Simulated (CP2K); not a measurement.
# Core excitations of methoxypyrazine, part 2 of 2

Wanted: line positions and strengths at the O K edge of methoxypyrazine.

CP2K 2026.2; core excitations of methoxypyrazine by linear-response TDDFT with core-valence separation.

So far. Step 4 (GW2X correction, O K edge): Against PBEh(45%) in aug-cc-pVDZ, the leading line moves by +4.62 eV, to 535.42 eV. Step 5 (Another basis, O K edge): Against PBEh(45%) in aug-cc-pVDZ, the leading line moves by -0.59 eV, to 530.21 eV; the strength of O2's goes from 0.0103 to 0.0109.

## (6) Full TDDFT, O K edge

Level of this step: core excitations by linear-response TDDFT with core-valence separation, all-electron GAPW, PBEh(45%) (CP2K).

Changed: the Tamm–Dancoff approximation dropped. The orbitals of the earlier run with this functional and basis are copied in, so most of the SCF is skipped.

Contents of run.inp:

```
&GLOBAL
  PROJECT mol
  RUN_TYPE ENERGY
  PRINT_LEVEL LOW
  PREFERRED_DIAG_LIBRARY SCALAPACK
&END GLOBAL
&FORCE_EVAL
  &DFT
    BASIS_SET_FILE_NAME EMSL_BASIS_SETS
    POTENTIAL_FILE_NAME POTENTIAL
    AUTO_BASIS RI_XAS MEDIUM
    CHARGE 0
    &MGRID
      CUTOFF 300
      REL_CUTOFF 50
      NGRIDS 5
    &END MGRID
    &QS
      METHOD GAPW
    &END QS
    &POISSON
      PERIODIC NONE
      PSOLVER WAVELET
    &END POISSON
    &SCF
      SCF_GUESS RESTART
      EPS_SCF 1.0E-07
      MAX_SCF 60
    &END SCF
    &XC
      &XC_FUNCTIONAL
        &HYB_GGA_XC_PBEH
          _BETA 0.45
        &END HYB_GGA_XC_PBEH
      &END XC_FUNCTIONAL
      &HF
        FRACTION 0.45
        &MEMORY
          MAX_MEMORY 4800
        &END MEMORY
      &END HF
    &END XC
    &XAS_TDP
      &DONOR_STATES
        DEFINE_EXCITED BY_INDEX
        ATOM_LIST 2
        STATE_TYPES 1s
        N_SEARCH 8
        LOCALIZE
      &END DONOR_STATES
      TAMM_DANCOFF F
      N_EXCITED 30
      GRID O 150 200
      &KERNEL
        RI_REGION 3
        &XC_FUNCTIONAL
          &HYB_GGA_XC_PBEH
            _BETA 0.45
          &END HYB_GGA_XC_PBEH
        &END XC_FUNCTIONAL
        &EXACT_EXCHANGE
          FRACTION 0.45
        &END EXACT_EXCHANGE
      &END KERNEL
    &END XAS_TDP
    &LOCALIZE
    &END LOCALIZE
  &END DFT
  &SUBSYS
    &CELL
      ABC 15 15 15
      PERIODIC NONE
    &END CELL
    &TOPOLOGY
      &CENTER_COORDINATES
      &END CENTER_COORDINATES
    &END TOPOLOGY
    &COORD
      C    -2.454680    0.478115   -0.048009
      O    -1.568406   -0.654984   -0.210721
      C    -0.243215   -0.404265   -0.091269
      C     0.632477   -1.507533   -0.222237
      N     1.948984   -1.355866   -0.119288
      C     2.398610   -0.102285    0.116076
      C     1.527935    0.974280    0.242458
      N     0.189784    0.833276    0.139748
      H    -2.333373    0.924307    0.947475
      H    -3.460804    0.066985   -0.170626
      H    -2.249750    1.242904   -0.808124
      H     0.236817   -2.507742   -0.410231
      H     3.477887    0.028332    0.203147
      H     1.897733    1.984476    0.431601
    &END COORD
    &KIND C
      BASIS_SET aug-cc-pVDZ
      POTENTIAL ALL
    &END KIND
    &KIND O
      BASIS_SET aug-cc-pVDZ
      POTENTIAL ALL
    &END KIND
    &KIND N
      BASIS_SET aug-cc-pVDZ
      POTENTIAL ALL
    &END KIND
    &KIND H
      BASIS_SET aug-cc-pVDZ
      POTENTIAL ALL
    &END KIND
  &END SUBSYS
&END FORCE_EVAL
```

On the command line:

```sh
> OMP_NUM_THREADS=2 cp2k.psmp -i run.inp -o run.out
```

Numbers of over 12 decimals in the logs are rounded to 6 here.

What it wrote:

```text
 [... SCF ...]
 Total energy:                                              -378.487809
 [...]
  # Start of calculations for donor state of type 1s for atom   2 of kind O
    The following localized MO(s) have been associated with the donor state(s)
    based on the overlap with the components of a minimal STO basis:
                                             Spin   MO index     overlap(sum)
                                                1          1          0.99533
    The next best overlap for spin 1 is 0.00000 for MO with index    1
    Mulliken population analysis retricted to the associated MO(s) yields:
                                                  Spin  MO index     charge
                                                     1         1      0.995
    Calculations done:
    First singlet XAS excitation energy (eV):                530.804410
  !===========================================================================!
  !     End of TDDFPT driven X-rays absorption spectroscopy calculations      !
  !===========================================================================!
 ENERGY| Total FORCE_EVAL ( QS ) energy [hartree]           -378.487809
```

The job ended after 59 s (2 threads of Arm Neoverse N1, shared host; peak memory 3.2 GiB).

Against PBEh(45%) in aug-cc-pVDZ, the leading lines stay where they were.

## (7) Another input, O K edge

In this try the input is made faulty on purpose, to show what that does.

Contents of run.inp:

```
&GLOBAL
  PROJECT mol
  RUN_TYPE ENERGY
  PRINT_LEVEL LOW
  PREFERRED_DIAG_LIBRARY SCALAPACK
&END GLOBAL
&FORCE_EVAL
  &DFT
    BASIS_SET_FILE_NAME EMSL_BASIS_SETS
    POTENTIAL_FILE_NAME POTENTIAL
    AUTO_BASIS RI_XAS MEDIUM
    CHARGE 0
    &MGRID
      CUTOFF 300
      REL_CUTOFF 50
      NGRIDS 5
    &END MGRID
    &QS
      METHOD GAPW
    &END QS
    &POISSON
      PERIODIC NONE
      PSOLVER WAVELET
    &END POISSON
    &SCF
      SCF_GUESS ATOMIC
      EPS_SCF 1.0E-07
      MAX_SCF 60
    &END SCF
    &XC
      &XC_FUNCTIONAL
        &HYB_GGA_XC_PBEH
          _BETA 0.45
        &END HYB_GGA_XC_PBEH
      &END XC_FUNCTIONAL
      &HF
        FRACTION 0.45
        &MEMORY
          MAX_MEMORY 4800
        &END MEMORY
      &END HF
    &END XC
    &XAS_TDP
      &DONOR_STATES
        DEFINE_EXCITED BY_INDEX
        ATOM_LIST 2
        STATE_TYPES 1s
        N_SEARCH 8
        LOCALIZE
      &END DONOR_STATES
      TAMM_DANCOFF T
      N_EXCITED 30
      GRID O 150 200
      &KERNEL
        RI_REGION 3
        &XC_FUNCTIONAL
          &HYB_GGA_XC_PBEH
            _BETA 0.45
          &END HYB_GGA_XC_PBEH
        &END XC_FUNCTIONAL
        &EXACT_EXCHANGE
          FRACTION 0.45
        &END EXACT_EXCHANGE
      &END KERNEL
    &END XAS_TDP
    &LOCALIZE
    &END LOCALIZE
  &END DFT
  &SUBSYS
    &CELL
      ABC 9 9 9
      PERIODIC NONE
    &END CELL
    &TOPOLOGY
      &CENTER_COORDINATES
      &END CENTER_COORDINATES
    &END TOPOLOGY
    &COORD
      C    -2.454680    0.478115   -0.048009
      O    -1.568406   -0.654984   -0.210721
      C    -0.243215   -0.404265   -0.091269
      C     0.632477   -1.507533   -0.222237
      N     1.948984   -1.355866   -0.119288
      C     2.398610   -0.102285    0.116076
      C     1.527935    0.974280    0.242458
      N     0.189784    0.833276    0.139748
      H    -2.333373    0.924307    0.947475
      H    -3.460804    0.066985   -0.170626
      H    -2.249750    1.242904   -0.808124
      H     0.236817   -2.507742   -0.410231
      H     3.477887    0.028332    0.203147
      H     1.897733    1.984476    0.431601
    &END COORD
    &KIND C
      BASIS_SET aug-cc-pVDZ
      POTENTIAL ALL
    &END KIND
    &KIND O
      BASIS_SET aug-cc-pVDZ
      POTENTIAL ALL
    &END KIND
    &KIND N
      BASIS_SET aug-cc-pVDZ
      POTENTIAL ALL
    &END KIND
    &KIND H
      BASIS_SET aug-cc-pVDZ
      POTENTIAL ALL
    &END KIND
  &END SUBSYS
&END FORCE_EVAL
```

What it wrote:

```text
 [... SCF ...]
 *** WARNING in pw/ps_wavelet_methods.F:234 :: Density non-zero on the ***
 *** edges of the unit cell: wrong results in WAVELET solver           ***
 *** WARNING in pw/ps_wavelet_methods.F:234 :: Density non-zero on the ***
 *** edges of the unit cell: wrong results in WAVELET solver           ***
 *** WARNING in pw/ps_wavelet_methods.F:234 :: Density non-zero on the ***
 *** edges of the unit cell: wrong results in WAVELET solver           ***
 *** WARNING in pw/ps_wavelet_methods.F:234 :: Density non-zero on the ***
[...]
Mulliken population analysis retricted to the associated MO(s) yields:
                                                  Spin  MO index     charge
                                                     1         1      0.995
    Calculations done:
    First singlet XAS excitation energy (eV):                528.533517
  !===========================================================================!
  !     End of TDDFPT driven X-rays absorption spectroscopy calculations      !
  !===========================================================================!
 ENERGY| Total FORCE_EVAL ( QS ) energy [hartree]           -378.490400
[key lines of the parts left out:]
Total energy:                                              -378.490400
```

Wall time 2.2 min (2 threads); peak memory 2.3 GiB.

The input has a fault: the box is far too small for the diffuse states. Against PBEh(45%) in aug-cc-pVDZ, the leading lines stay where they were.

```
              atom  energy (eV)  states  strength, one atom
O2 (bonded to 2 C)       530.80       1              0.0104
                         531.74       1              0.0024
                         532.24       1              0.0217
                         533.40       1              0.0018
```

## (8) The O K edge level by level

```
           level  exact exchange (%)  O2 (eV)
       PBEh(45%)                  45   530.80
PBEh(45%) + GW2X                  45   535.42
```

Leading lines.

## (9) Results

* O 1s ionisation energy, PBEh(45%) + GW2X: O2 538.98 eV
* O K edge, leading lines, PBEh(45%) + GW2X: O2 535.42 eV

In words: Lines are vertical, at one geometry, with no vibrational structure. GW2X ionisation energies and lines can be off by 1 to 2 eV either way, and a good line position may hide errors that cancel. These values hold no scalar relativity, about 0.4 eV for O 1s. Rydberg lines, and the discretised continuum above threshold, depend on the basis and the box.

[Banner, clock and machine lines of the logs are left out without a mark of their own.]

[Logs are printed without paths, hosts, clocks, repeated set-up lines and the standing remarks that a program may print on its own settings, such as how far it seeks lower states.]

[Hosts, paths, dates, database ids (printed as entryN), source tags and the programs' standing remarks are cut or masked in the printed files.]
